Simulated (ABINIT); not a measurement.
Some values are withheld and marked by numbers in brackets.

**CdPbS3 (Pm-3m): zone-centre phonons**

The structure is cubic, space group Pm-3m (No. 221). The conventional cell has a = 5.206 Å, b = 5.206 Å, c = 5.206 Å, α = 90.00°, β = 90.00°, γ = 90.00°. Nearest to Cd lie 12 S at 3.68 Å. Nearest to Pb lie 6 S at 2.60 Å. S has 2 Pb at 2.60 Å nearest. Farther neighbours and most contacts between anions are not listed.

```xyz
5
Lattice="5.2058 0.0000 0.0000 0.0000 5.2058 0.0000 0.0000 0.0000 5.2058" Properties=species:S:1:pos:R:3 pbc="T T T"
Cd    0.0000    0.0000    0.0000
Pb    2.6029    2.6029    2.6029
S     2.6029    2.6029    0.0000
S     2.6029    0.0000    2.6029
S     0.0000    2.6029    2.6029
```

* method: DFT PBE, scalar-relativistic, plane waves, SG15 norm-conserving pseudopotentials
* program: ABINIT 10.8.3
* settings of one run: cutoff 30 Ha, 4×4×4 k-mesh, nonlocal form spherical harmonics, Gaussian occupations, smearing width 0.01 Ha, q point (0, 0, 0), tolvrs 1.00e-10
* notes: The structure was built from a prototype and need not be the compound’s stable phase. Spin-orbit coupling is left out, which can matter for the heavy elements here. In a metal the frequencies hang on the k mesh and the smearing, most of all near Kohn anomalies.
* space group after relaxation: Pm-3m
* volume per atom: 28.2 Å³
* highest optical zone-centre mode (no LO-TO term): [1]
* lowest optical zone-centre mode: -144.7 cm⁻¹
* imaginary optical modes at the zone centre (no q mesh in this session): yes

**Question.** What are the withheld values?

[1] highest optical zone-centre mode (no LO-TO term) (CdPbS3): 306.4 cm⁻¹. At the PBE level the optical modes of CdPbS3 (Pm-3m) at the zone centre run from 145i to 306 cm⁻¹, so the structure is a saddle point, with 9 modes beyond 10i cm⁻¹ there.

Measured cost of this study's runs, whether or not they are used above (ABINIT, PBE, CdPbS3, 5 atoms, k-mesh 4×4×4), on shared hosts:

| run | cutoff | hardware | runs | wall time |
| --- | --- | --- | --- | --- |
| single point | 30 Ha | 4 MPI ranks of Arm Neoverse V1 | 2 | 32 to 50 s each |
| relax cell and atoms | 31 Ha | 4 MPI ranks of Arm Neoverse V1 | 1 | 3.8 min |
| relax cell and atoms | 38 Ha | 4 MPI ranks of Arm Neoverse V1 | 1 | 3.2 min |
| zone-centre linear response | 30 Ha | 4 MPI ranks of Arm Neoverse V1 | 1 | 5.2 min |
| zone-centre analysis | 30 Ha | 1 thread of Arm Neoverse V1 | 2 | 0.5 s each |

Each time is that of one step. Some steps read the files of earlier runs, which need not all be listed here.

[Host names and launcher messages were left out of these logs when they were recorded.]

[Logs are printed without paths, hosts, clocks, repeated set-up lines and the standing remarks that a program may print on its own settings, such as how far it seeks lower states.]

[Hosts, paths, dates, database ids (printed as entryN), source tags and the programs' standing remarks are cut or masked in the printed files.]
